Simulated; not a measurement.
Computed results, one entry a study.

```cif
data_bi4te2se
_symmetry_space_group_name_H-M 'P 1'
_symmetry_Int_Tables_number 1
_cell_length_a 4.2735
_cell_length_b 4.2735
_cell_length_c 54.8409
_cell_angle_alpha 90.000
_cell_angle_beta 90.000
_cell_angle_gamma 120.000
_cell_volume 867.36
loop_
_atom_site_label
_atom_site_type_symbol
_atom_site_fract_x
_atom_site_fract_y
_atom_site_fract_z
_atom_site_occupancy
Te1 Te 0.33333 0.66667 0.38384 1
Bi2 Bi 0.66667 0.33333 0.41622 1
Se3 Se 0.00000 0.00000 0.45002 1
Bi4 Bi 0.33333 0.66667 0.48358 1
Te5 Te 0.66667 0.33333 0.51623 1
Bi6 Bi 0.66667 0.33333 0.58412 1
Bi7 Bi 0.00000 0.00000 0.61616 1
_calc_subject 'The stack of Bi2Te2Se quintuple layer under bismuthene, upper layer turned by 180° between two gates'
_calc_method 'plane-wave DFT, PBE-D3(BJ), built-in PAW (and 1 further level or step)'
_calc_program 'unnamed code'
_calc_settings_of_one_run 'cutoff 420 eV, 42×42×1 k-mesh, Fermi-Dirac occupations, smearing width 0.02585 eV, 2 layers, gates two, opposite, displacement field 0, PAW set soft 2, distance from the layer to a gate 4.5 Å'
_calc_cost '8 runs, 86 min in all on 4 threads of Arm Neoverse V1, shared host (the runs of this entry)'
_calc_notes 'The program’s warnings: xc potential rough in thin density. Spin-orbit coupling is left out, which matters for the bands of elements this heavy.'
_calc_gap_with_uncharged_gates 'none'
_calc_electrostatic_distance_between_the_gates '6.95 Å'
_calc_geometric_distance_between_the_gates '21.7 Å'
_calc_gap_at_4p34_v_nm 'none'
```

[Logs are printed without paths, hosts, clocks, repeated set-up lines and the standing remarks that a program may print on its own settings, such as how far it seeks lower states.]

[Hosts, paths, dates, database ids (printed as entryN), source tags and the programs' standing remarks are cut or masked in the printed files.]

[Maps of the electrostatic potential energy from the program leave out the sawtooth potential of an applied field or a dipole correction, so their vacuum need not be flat; planar profiles and work functions include it.]
